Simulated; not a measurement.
# Sn on Al(111), ontop start, 2x2 cell: work function, bands and core levels

Wanted: core-level shifts and unfolded surface bands for Sn on Al(111), ontop start, 2x2 cell.

Calculated with an electronic-structure code; DFT, PBE, plane-wave PAW, default files, scalar-relativistic, in the first sound run; inputs show where later runs differ.

**1. Set-up**

The cell holds 4 atoms: 4 Al. Its edges and angles: a = 2.857 Å, b = 2.857 Å, c = 21.997 Å, α = 90.0°, β = 90.0°, γ = 60.0°. It derives from Al. Vacuum lies along c.

**2. The clean face**

The clean face is the reference for what the added atoms change.

input.yaml

```yaml
crystal:
  lattice:
    - [2.856711396, 0.0, 0.0]
    - [1.428355698, 2.4739846402, 0.0]
    - [0.0, 0.0, 21.9974852626]
  atoms:
    - { symbol: Al, position: [0.0, 0.0, 0.659051937] }
    - { symbol: Al, position: [0.666666667, 0.666666667, 0.553017312] }
    - { symbol: Al, position: [0.333333333, 0.333333333, 0.446982688] }
    - { symbol: Al, position: [0.0, 0.0, 0.340948063] }
kpoints:
  mp_grid: { grid: [18, 18, 1] }
scf:
  occupations: { method: fermi_dirac, width: 0.05 }
  n_extra_bands: 12
hamiltonian:
  xc: pbe
  pseudopotentials: { kind: paw }
output:
  forces: true
  write_potential: true
  volumetric_format: []
  dos:
    projected: true
    de: 0.05
    e_range: [-30, 12]
    method: { smearing: { sigma: 0.1, scheme: gaussian } }
efield:
  axis: 3
  dipole_correction: true
relax:
  f_tol: 0.03
  max_steps: 50
  constraints: [{ sites: [2, 3] }]
```

Started as:

```sh
dft run input.yaml --threads 4 --pin off --max-ram 12288MiB --backend cpu --events-out ev --progress --plain --runs-dir out
```

Numbers of over 12 decimals in the logs are rounded to 6 here.

The program printed:

```text
scf.n_extra_bands = 12 over 6 filled bands (N_el = 12.0): the run solves 18 bands
Engine: dft, aarch64-unknown-linux-gnu
Pseudopotentials: kind: paw
Pseudopotential: Al, paw, valence charge 3, recommended cutoff 420 eV (normal), Al.paw
Functional definition: PBE
  parameter kappa = 0.804
  parameter beta = 0.066725
  exchange = pbe_x(kappa = kappa, mu = beta*pi^2/3)
  correlation = pbe_c(beta = beta)
Crystal: 4 atoms, lattice volume = 155.466 Å³
Basis set: ecut = 420 eV, 3061 PW (Γ), exchange–correlation on 40×40×300 points (8 copies of the dense FFT grid, shifted against one another)
Bands: 18, of which v1, the nominal top of the filled ones, is band 6 counted from 1 (5 counted from 0)
Symmetry: 6 space group operations
k-points: 37 of 324 (time reversal used)
Non-local potential: Al, projectors of the file, l = 0: 2, l = 1: 2, l = 2: 1
PAW form: soft (Blöchl's): semilocal exchange-correlation on the pseudo side does not see the compensation charge
PAW one-centre angular grid: Al, 110 points (default); XC on 64 Gauss nodes
Initial density: superposition of atomic densities (neutral atoms: chi_scale 0, normalization atom), corrected by the library's trained network
Initial wavefunctions: pseudopotential atomic-orbital guess
Functional: x = pbe(κ = 0.804, μ = 0.219515), c = pbe(β = 0.066725)
SCF iter   1: F=—  HF=-2149.258713 eV  |F-HF|=—  |Δ(HF+E_count)|=         —  Δρ=1.41e-3  dr2=3.94e-2  ethr=1.77e-3  p=0.000 e·Å  D=4.05e-14 V/Å  ΔV_dip=-0.00 eV  dr2_dipole=4.36e-8  V_vac-E_F(+/−)=3.98/3.98 eV  ⟨swp⟩=8.9  Hψ=5531  notcnv=0  defer=60
efield: sawtooth ramp at fractional position 0.9500 (placed from the atoms, in the widest stretch of the axis that holds none; the zero of the levels goes with the place), width 0.1000; the density the first Hamiltonian is built on has a dipole p = 0.000 e·Å; the dipole correction subtracts the counter field D = 4.05e-14 V/Å, which shifts the + side's vacuum level by -0.00 eV against the − side's; the planar-averaged density in the ramp window peaks in size at 1.0e-4 e/Å³
preconditioner: auto → LDOS  [metal: Δε(μ)=0.020 eV  Ē_g=9.222 eV  σ=0.050 eV  W_gap=0.10  n_scr=12 (ndim 8)  ℏωp=10.3 eV  f_vac=0.460  D(μ)=2.35/eV (n_scr^D=10)  β→1.0]
SCF iter   2: F=—  HF=-2149.256720 eV  |F-HF|=—  |Δ(HF+E_count)|=   1.99e-3  Δρ=5.84e-4  dr2=1.65e-3  ethr=3.28e-4  p=0.000 e·Å  D=3.69e-7 V/Å  ΔV_dip=-0.00 eV  dr2_dipole=3.10e-8  V_vac-E_F(+/−)=4.06/4.06 eV  ⟨swp⟩=2.3  Hψ=1138  notcnv=0  defer=152
SCF iter   3: F=—  HF=-2149.256719 eV  |F-HF|=—  |Δ(HF+E_count)|=   7.63e-7  Δρ=2.84e-4  dr2=7.99e-4  ethr=1.38e-5  p=-0.000 e·Å  D=-4.83e-7 V/Å  ΔV_dip=0.00 eV  dr2_dipole=4.70e-10  V_vac-E_F(+/−)=4.05/4.05 eV  ⟨swp⟩=2.7  Hψ=806  notcnv=0  defer=154
iter 4 did not close the SCF: its close was put off for the readings that it lacked (scf_convergence_deferred on its scf_iter line)
SCF iter   4: F=-2149.256638 eV  HF=-2149.256644 eV  |F-HF|=6.16e-6  |Δ(HF+E_count)|=   7.53e-5  Δρ=4.38e-5  dr2=1.20e-5  ethr=6.66e-6  p=0.000 e·Å  D=5.13e-8 V/Å  ΔV_dip=-0.00 eV  dr2_dipole=4.01e-11  V_vac-E_F(+/−)=4.05/4.05 eV  ⟨swp⟩=2.0  Hψ=650  notcnv=0  defer=154
iter 5 did not close the SCF: its close was put off for the readings that it lacked (scf_convergence_deferred on its scf_iter line)
SCF iter   5: F=-2149.256645 eV  HF=-2149.256645 eV  |F-HF|=1.73e-7  |Δ(HF+E_count)|=   9.80e-7  Δρ=9.72e-6  dr2=3.26e-7  ethr=1.00e-7  p=0.000 e·Å  D=7.69e-8 V/Å  ΔV_dip=-0.00 eV  dr2_dipole=1.19e-11  V_vac-E_F(+/−)=4.05/4.05 eV  ⟨swp⟩=2.3  Hψ=844  notcnv=0  defer=154
SCF iter   6: F=-2149.256645 eV  HF=-2149.256645 eV  |F-HF|=1.17e-8  |Δ(HF+E_count)|=   2.90e-7  Δρ=2.22e-6  dr2=4.27e-8  ethr=2.71e-9  p=0.000 e·Å  D=3.57e-8 V/Å  ΔV_dip=-0.00 eV  dr2_dipole=2.31e-13  V_vac-E_F(+/−)=4.05/4.05 eV  ⟨swp⟩=13.1  Hψ=4827  notcnv=0
SCF 1 converged in 6 iterations: F = -2149.256645 eV  dr2 = 4.27e-8
  greatest PAW one-centre occupation: 0.464 electrons in one spin orbital (limit 2), on the Al atom at site 3 (counted from 0), in its partial waves of l = 0
relax step   1: F+E_penalty+E_count = -2149.25664547 eV  Δ(F+E_penalty+E_count) = +0.000e0 eV  max|allowed force component| = 1.258e-1 eV/Å  Δτ_max = 0.0000 Å  (6 SCF iters, dr2 threshold 2.25e-5 eV, accepted)
Initial density: handed on by an earlier stage of this run
Initial wavefunctions: those handed on with the density
iter 1 solved again at ethr=1.70e-4 eV; its pass at ethr=3.10e-3 eV (dr2=2.04e-2 eV) is discarded
SCF iter   1: F=—  HF=-2149.260152 eV  |F-HF|=—  |Δ(HF+E_count)|=         —  Δρ=9.79e-4  dr2=2.04e-2  ethr=1.70e-4  p=0.000 e·Å  D=3.54e-8 V/Å  ΔV_dip=-0.00 eV  dr2_dipole=3.78e-3  V_vac-E_F(+/−)=4.04/4.04 eV  ⟨swp⟩=1.9  Hψ=2783  notcnv=0  defer=170
efield: sawtooth ramp at fractional position 0.9500 (handed on by an earlier solve), width 0.1000; the density the first Hamiltonian is built on has a dipole p = 0.000 e·Å; the dipole correction subtracts the counter field D = 3.54e-8 V/Å, which shifts the + side's vacuum level by -0.00 eV against the − side's; the planar-averaged density in the ramp window peaks in size at 3.2e-6 e/Å³
preconditioner: auto → LDOS  [metal: Δε(μ)=0.019 eV  Ē_g=9.219 eV  σ=0.050 eV  W_gap=0.10  n_scr=12 (ndim 8)  ℏωp=10.3 eV  f_vac=0.459  D(μ)=2.31/eV (n_scr^D=10)  β→1.0]
SCF iter   2: F=—  HF=-2149.258723 eV  |F-HF|=—  |Δ(HF+E_count)|=   1.43e-3  Δρ=5.60e-4  dr2=2.00e-3  ethr=1.70e-4  p=-0.000 e·Å  D=-6.16e-5 V/Å  ΔV_dip=0.00 eV  dr2_dipole=4.09e-4  V_vac-E_F(+/−)=4.03/4.03 eV  ⟨swp⟩=2.0  Hψ=657  notcnv=0  defer=170
SCF iter   3: F=—  HF=-2149.258476 eV  |F-HF|=—  |Δ(HF+E_count)|=   2.47e-4  Δρ=2.33e-4  dr2=6.11e-4  ethr=1.67e-5  p=0.000 e·Å  D=1.44e-4 V/Å  ΔV_dip=-0.00 eV  dr2_dipole=5.71e-5  V_vac-E_F(+/−)=4.03/4.03 eV  ⟨swp⟩=2.2  Hψ=835  notcnv=0  defer=170
SCF iter   4: F=—  HF=-2149.258431 eV  |F-HF|=—  |Δ(HF+E_count)|=   4.47e-5  Δρ=2.18e-5  dr2=2.16e-6  ethr=5.09e-6  p=0.000 e·Å  D=1.96e-4 V/Å  ΔV_dip=-0.00 eV  dr2_dipole=7.74e-7  V_vac-E_F(+/−)=4.02/4.03 eV  ⟨swp⟩=1.7  Hψ=652  notcnv=0  defer=170
SCF iter   5: F=-2149.258434 eV  HF=-2149.258434 eV  |F-HF|=2.43e-7  |Δ(HF+E_count)|=   3.20e-6  Δρ=8.48e-6  dr2=4.65e-7  ethr=8.25e-9  p=0.000 e·Å  D=2.20e-4 V/Å  ΔV_dip=-0.00 eV  dr2_dipole=3.25e-9  V_vac-E_F(+/−)=4.02/4.03 eV  ⟨swp⟩=16.1  Hψ=4941  notcnv=0
SCF 2 converged in 5 iterations: F = -2149.258434 eV  dr2 = 4.65e-7
  greatest PAW one-centre occupation: 0.464 electrons in one spin orbital (limit 2), on the Al atom at site 0 (counted from 0), in its partial waves of l = 0
relax step   2: F+E_penalty+E_count = -2149.25843415 eV  Δ(F+E_penalty+E_count) = -1.789e-3 eV  max|allowed force component| = 3.864e-2 eV/Å  Δτ_max = 0.0430 Å  (5 SCF iters, dr2 threshold 9.90e-7 eV, accepted)
SCF iter   1: F=—  HF=-2149.258630 eV  |F-HF|=—  |Δ(HF+E_count)|=         —  Δρ=1.96e-4  dr2=6.71e-4  ethr=3.98e-5  p=0.000 e·Å  D=2.20e-4 V/Å  ΔV_dip=-0.00 eV  dr2_dipole=1.14e-4  V_vac-E_F(+/−)=4.03/4.03 eV  ⟨swp⟩=2.6  Hψ=1719  notcnv=0  defer=166
efield: sawtooth ramp at fractional position 0.9500 (handed on by an earlier solve), width 0.1000; the density the first Hamiltonian is built on has a dipole p = 0.000 e·Å; the dipole correction subtracts the counter field D = 2.20e-4 V/Å, which shifts the + side's vacuum level by -0.00 eV against the − side's; the planar-averaged density in the ramp window peaks in size at 3.0e-6 e/Å³
preconditioner: auto → LDOS  [metal: Δε(μ)=0.036 eV  Ē_g=9.212 eV  σ=0.050 eV  W_gap=0.17  n_scr=12 (ndim 8)  ℏωp=10.3 eV  f_vac=0.460  D(μ)=2.30/eV (n_scr^D=10)  β→1.0]
SCF iter   2: F=—  HF=-2149.258555 eV  |F-HF|=—  |Δ(HF+E_count)|=   7.51e-5  Δρ=1.40e-4  dr2=1.00e-4  ethr=5.59e-6  p=0.000 e·Å  D=2.48e-4 V/Å  ΔV_dip=-0.01 eV  dr2_dipole=1.07e-5  V_vac-E_F(+/−)=4.02/4.03 eV  ⟨swp⟩=1.4  Hψ=1001  notcnv=0  defer=166
SCF iter   3: F=—  HF=-2149.258548 eV  |F-HF|=—  |Δ(HF+E_count)|=   6.99e-6  Δρ=2.71e-5  dr2=1.23e-5  ethr=8.37e-7  p=0.000 e·Å  D=1.56e-4 V/Å  ΔV_dip=-0.00 eV  dr2_dipole=3.28e-6  V_vac-E_F(+/−)=4.02/4.03 eV  ⟨swp⟩=2.5  Hψ=777  notcnv=0  defer=166
SCF iter   4: F=—  HF=-2149.258574 eV  |F-HF|=—  |Δ(HF+E_count)|=   2.55e-5  Δρ=8.01e-6  dr2=1.25e-6  ethr=1.03e-7  p=0.000 e·Å  D=1.22e-4 V/Å  ΔV_dip=-0.00 eV  dr2_dipole=2.57e-7  V_vac-E_F(+/−)=4.02/4.03 eV  ⟨swp⟩=1.5  Hψ=538  notcnv=0  defer=166
SCF iter   5: F=-2149.258574 eV  HF=-2149.258574 eV  |F-HF|=5.18e-9  |Δ(HF+E_count)|=   2.66e-8  Δρ=1.91e-6  dr2=2.39e-8  ethr=8.33e-10  p=0.000 e·Å  D=1.18e-4 V/Å  ΔV_dip=-0.00 eV  dr2_dipole=6.99e-9  V_vac-E_F(+/−)=4.02/4.03 eV  ⟨swp⟩=11.8  Hψ=4067  notcnv=0
SCF 3 converged in 5 iterations: F = -2149.258574 eV  dr2 = 2.39e-8
relax step   3: F+E_penalty+E_count = -2149.25857386 eV  Δ(F+E_penalty+E_count) = -1.397e-4 eV  max|allowed force component| = 3.446e-3 eV/Å  Δτ_max = 0.0055 Å  (5 SCF iters, accepted)
NSCF: frozen V_eff on 37 k-points
the band table was solved once a step of the walk had ended and its energy, with any forces and stress, was formed, with the checks that follow a solve (5972 applications of the Hamiltonian). They found nothing against the state; the energy, forces and stress were not computed again (output.eigenvalues in the input reference)
WARN: The input density's exchange-correlation potential varies sharply where the density is thin. Do not read a vacuum level from v_tot or v_xc, or from such a field of the output density. On a cell that repeats whose density bears no net charge and no dipole along the vacuum's axis use v_es (v_loc + v_h of the components); under efield.dipole_correction with no amplitude use v_es + v_field, which holds any external [...]
SCF converged after 5 iterations
Free energy (F): -2149.258574 eV
Harris-Foulkes:  -2149.258574 eV  (|F-HF|=5.18e-9)
Internal energy: -2149.240118 eV  (E = F + TS)
E sigma→0 (E₀):  -2149.249346 eV
Entropy (-TS):   -0.018456 eV (-4.614 meV/atom)
Fermi energy:    1.109540 eV
Dipole field:    D = -0.000010 V/Å  (p = -0.000008 e·Å, saw-weighted, corrected)
Work function:   Φ+ = 4.0248 eV   Φ− = 4.0246 eV
Levels:          The Fermi level and band energies are counted from a zero that moves with the ramp; work functions are not
--- Per-component energies (eV) ---
  E_band       = -36.810086
  E_kinetic    = 87.737833
  E_local      = -2239.659421  (includes V_loc(G=0)·N_el)
  E_nonlocal   = 41.740702
  E_hartree    = 1100.516776
  E_xc         = -156.907734
  E_vxc        = -113.085475  (∫ρ·V_xc dr)
  E_paw        = -1869.248704  (= ΣΔE_a)
  E_vpaw       = -14.574711  (= ΣTr[D̂ρ^β])
  E_aug_tail   = -0.000009  (compensation charges beyond the density's cutoff)
  E_efield     = 0.000000  (sawtooth field / dipole correction)
  E_vefield    = -0.000002  (∫n·V_field dr)
  E_ewald      = 886.580439
  E_smearing   = -0.018456  (= −TS)
  E_closure    = -0.000000  (closes the sum)
  Σ components = -2149.258574   (vs F -2149.258574, Δ=0.00e0)
--- Forces (eV/Å), atoms counted from 1 ---
  atom   1  Al     0.00000000    -0.00000000     0.00344603
  atom   2  Al    -0.00000000    -0.00000000    -0.00254948
  atom   3  Al     0.00000000     0.00000000     0.02729552
  atom   4  Al     0.00000000     0.00000000    -0.02816870
  max |Σ_I F_I| component: 2.34e-5 eV/Å
--- Band table (eV; the first three rows and the last of 37) ---
  k-point 0: bands = [... 2 lower, -7.0033, -4.7404, -2.2777, 0.6417, 3.2028, 4.6949, 5.0658, 6.6550, ... 8 higher]
  k-point 1: bands = [... 2 lower, -6.9298, -4.6670, -2.2078, 0.7114, 3.2724, 4.7676, 5.1396, 6.7259, ... 8 higher]
  k-point 2: bands = [... 2 lower, -6.7096, -4.4473, -1.9983, 0.9193, 3.4787, 4.9838, 5.3596, 6.9304, ... 8 higher]
  k-point 36: bands = [... 2 lower, -1.8675, -0.9567, -0.9490, -0.8224, 0.4838, 0.4847, 1.5028, 3.0262, ... 8 higher]
--- Relaxed structure (3 steps of the walk, 3 accepted, 0 SCFs on fresh bases) ---
  F+E_penalty+E_count = -2149.25857386 eV   max|allowed force component| = 3.446e-3 eV/Å
  atoms:
    - { symbol: Al, position: [-1.1031552395602775e-18, 0, 0.657762] }
    - { symbol: Al, position: [0.666667, 0.666667, 0.551293] }
    - { symbol: Al, position: [0.333333, 0.333333, 0.446983] }
    - { symbol: Al, position: [0.0, 0.0, 0.340948] }
```

The job ended after 6.5 s (4 threads of Arm Neoverse V1, shared host; peak memory 0.42 GiB).

The steps of the relaxation:

| step | energy less that of the first step (eV) | largest force component (eV/Å) |
| --- | --- | --- |
| 1 | 0.0000 | 0.1258 |
| 2 | -0.0018 | 0.0386 |
| 3 | -0.0019 | 0.0034 |

Forces are held to the 6 operations that the run works with; a distortion that breaks them can't arise in this run.

The atoms that moved most (Å):

| atom | dx | dy | dz | length |
| --- | --- | --- | --- | --- |
| Al2 | 0.000 | 0.000 | -0.038 | 0.038 |
| Al1 | 0.000 | 0.000 | -0.028 | 0.028 |

The relaxed structure:

```cif
data_structure
_symmetry_space_group_name_H-M 'P 1'
_symmetry_Int_Tables_number 1
_cell_length_a 2.8567
_cell_length_b 2.8567
_cell_length_c 21.9975
_cell_angle_alpha 90.000
_cell_angle_beta 90.000
_cell_angle_gamma 60.000
_cell_volume 155.47
loop_
_atom_site_label
_atom_site_type_symbol
_atom_site_fract_x
_atom_site_fract_y
_atom_site_fract_z
_atom_site_occupancy
Al1 Al 0.00000 0.00000 0.65776 1
Al2 Al 0.66667 0.66667 0.55129 1
Al3 Al 0.33333 0.33333 0.44698 1
Al4 Al 0.00000 0.00000 0.34095 1
```

This step gave:

```
free energy                                    : -2149.2586 eV
energy at zero smearing                        : -2149.2493 eV
smearing term TS                               : 0.01846 eV
Fermi energy                                   : 1.110 eV
symmetry operations                            : 6
zero of energy                                 : Fermi level
share of occupied states in no projected shell : 0.0161 of the occupied states in the window
DOS at the Fermi level                         : 2.296 states/eV/cell
work function, upper face                      : 4.024 eV
work function, lower face                      : 4.026 eV
```

The DOS has structure finer than the step of the table below, so its rows give means over 0.5 eV, whole bins alone (the curve runs from -12.5 to 7.28 eV). Peaks (eV: height): total 2.58: 3.30, 2.98: 3.26, 4.28: 3.81, 5.17: 3.46, 5.67: 3.72, 5.97: 3.90, 6.78: 4.19; Al 3p -2.83: 1.87, -1.62: 1.78, 0.88: 2.19, 2.58: 2.22, 2.98: 2.27, 3.58: 1.97, 4.28: 2.15; Al 3s -5.33: 0.670, -0.03: 0.802, 0.88: 0.725, 1.48: 0.895, 2.27: 0.750, 2.58: 0.697, 3.67: 0.744.

Table of DOS by E, zero at the Fermi level; means over each step; values in states/eV/cell:

| E (eV) | total | Al 3p | Al 3s |
| --- | --- | --- | --- |
| -11.5 | 0 | 0 | 0 |
| -11.0 | 0.0457 | 0.00893 | 0.0367 |
| -10.5 | 0.296 | 0.104 | 0.193 |
| -10.0 | 0.333 | 0.168 | 0.164 |
| -9.5 | 0.578 | 0.313 | 0.265 |
| -9.0 | 0.597 | 0.357 | 0.239 |
| -8.5 | 0.567 | 0.358 | 0.208 |
| -8.0 | 0.865 | 0.535 | 0.328 |
| -7.5 | 0.863 | 0.546 | 0.315 |
| -7.0 | 0.994 | 0.649 | 0.340 |
| -6.5 | 0.824 | 0.544 | 0.276 |
| -6.0 | 1.15 | 0.741 | 0.399 |
| -5.5 | 1.21 | 0.721 | 0.476 |
| -5.0 | 1.26 | 0.785 | 0.461 |
| -4.5 | 1.21 | 0.776 | 0.421 |
| -4.0 | 1.35 | 0.899 | 0.433 |
| -3.5 | 1.27 | 0.885 | 0.370 |
| -3.0 | 1.81 | 1.34 | 0.443 |
| -2.5 | 1.61 | 1.21 | 0.365 |
| -2.0 | 1.24 | 0.937 | 0.271 |
| -1.5 | 1.67 | 1.17 | 0.456 |
| -1.0 | 1.55 | 0.980 | 0.517 |
| -0.5 | 1.63 | 1.09 | 0.471 |
| 0.0 | 2.05 | 1.30 | 0.650 |
| 0.5 | 1.63 | 1.10 | 0.429 |
| 1.0 | 2.12 | 1.48 | 0.507 |
| 1.5 | 1.93 | 1.19 | 0.578 |
| 2.0 | 1.86 | 1.20 | 0.476 |
| 2.5 | 2.41 | 1.54 | 0.587 |
| 3.0 | 2.12 | 1.42 | 0.401 |
| 3.5 | 2.43 | 1.44 | 0.572 |
| 4.0 | 2.61 | 1.40 | 0.406 |
| 4.5 | 2.86 | 1.53 | 0.419 |
| 5.0 | 2.99 | 1.61 | 0.438 |
| 5.5 | 2.94 | 1.41 | 0.321 |
| 6.0 | 3.54 | 1.59 | 0.307 |
| 6.5 | 3.39 | 1.32 | 0.325 |
| 7.0 | 3.21 | 1.19 | 0.203 |

This run's widths, added to any smearing of the DOS itself: Gaussian 0.6 eV, Lorentzian 0.2 eV plus 0.05 an eV of depth. Table of intensity by binding energy, zero at the Fermi level; values in % of the maximum within 13 eV:

| binding energy (eV) | 21.2 eV | 60 eV | 600 eV | 1486.7 eV | 5950 eV |
| --- | --- | --- | --- | --- | --- |
| -1 | 4.44 | 4.48 | 4.47 | 4.43 | 4.41 |
| 0 | 64.1 | 64.5 | 64.4 | 64.0 | 63.7 |
| 1 | 99.3 | 97.8 | 99.1 | 99.4 | 99.5 |
| 2 | 79.9 | 91.6 | 83.2 | 77.8 | 74.1 |
| 3 | 88.9 | 98.4 | 91.7 | 87.0 | 83.9 |
| 4 | 87.1 | 85.5 | 87.0 | 87.2 | 87.3 |
| 5 | 88.0 | 81.2 | 86.5 | 89.0 | 90.6 |
| 6 | 73.8 | 68.3 | 72.7 | 74.6 | 75.8 |
| 7 | 63.9 | 59.5 | 63.1 | 64.5 | 65.3 |
| 8 | 56.8 | 50.9 | 55.6 | 57.7 | 58.9 |
| 9 | 45.0 | 38.3 | 43.7 | 46.1 | 47.7 |
| 10 | 32.4 | 24.7 | 30.8 | 33.8 | 35.7 |
| 11 | 13.9 | 9.77 | 13.0 | 14.7 | 15.8 |
| 12 | - | 2.81 | 3.43 | 3.74 | 3.94 |

The planar mean, electrostatic potential oscillates, so the rows of the table below give means over windows of 1 Å about each position, cut where the curve ends. Its maxima inside the range that stand out by 2 % of the span (Å: eV): 8.7: -0.522, 11.0: -0.695, 13.3: -0.506. Its minima: 7.5: -7.29, 9.8: -7.43, 12.2: -7.42, 14.5: -7.28.

From the Fermi level. Planar mean, electrostatic potential against z; means over each step:

| z (Å) | planar mean, electrostatic potential (eV) |
| --- | --- |
| 0 | 4.03 |
| 1 | 4.03 |
| 2 | 4.03 |
| 3 | 4.03 |
| 4 | 4.01 |
| 5 | 3.89 |
| 6 | 2.42 |
| 7 | -5.03 |
| 8 | -5.25 |
| 9 | -3.11 |
| 10 | -6.82 |
| 11 | -2.28 |
| 12 | -6.91 |
| 13 | -2.86 |
| 14 | -5.44 |
| 15 | -4.81 |
| 16 | 2.53 |
| 17 | 3.89 |
| 18 | 4.01 |
| 19 | 4.02 |
| 20 | 4.02 |
| 21 | 4.02 |

Recipe: projected DOS times atomic cross section and asymmetry factor (linear light, 10° from the polarisation), occupied states only, Fermi edge at 77 K, a Lorentzian width of 0.2 eV growing by 0.05 eV per eV of binding energy, and a resolution of 0.6 eV. Each atom is damped by exp[−depth/(λ cos θ)], θ = 0° from the normal, λ from the universal curve. Curves are cut 10 eV under the photon energy, above any shell that the free atom's threshold puts out of reach, or at the lower edge of the window: 11.2 eV at 21.2 eV, 12.6 eV at 60 eV, 12.6 eV at 600 eV, 12.6 eV at 1486.7 eV and 12.6 eV at 5950 eV. Matrix elements of the solid and inelastic losses aren't modelled, nor non-dipole terms, which matter above 3 keV.

Share of each shell in the spectrum's area (%), by photon energy:

| shell | 21.2 eV | 60 eV | 600 eV | 1486.7 eV | 5950 eV |
| --- | --- | --- | --- | --- | --- |
| Al 3s | 80.6 | 44.5 | 71.3 | 86.9 | 97.1 |
| Al 3p | 19.4 | 55.5 | 28.7 | 13.1 | 2.9 |

At the Fermi level the DOS is 2.30 states/eV a cell, and on the broadened curves Al 3p holds 60 % of the total there.

(Part 1 of 6 ends here.)

[Logs are printed without paths, hosts, clocks, repeated set-up lines and the standing remarks that a program may print on its own settings, such as how far it seeks lower states.]

[Hosts, paths, dates, database ids (printed as entryN), source tags and the programs' standing remarks are cut or masked in the printed files.]

[Maps of the electrostatic potential energy from the program leave out the sawtooth potential of an applied field or a dipole correction, so their vacuum need not be flat; work functions include it.]
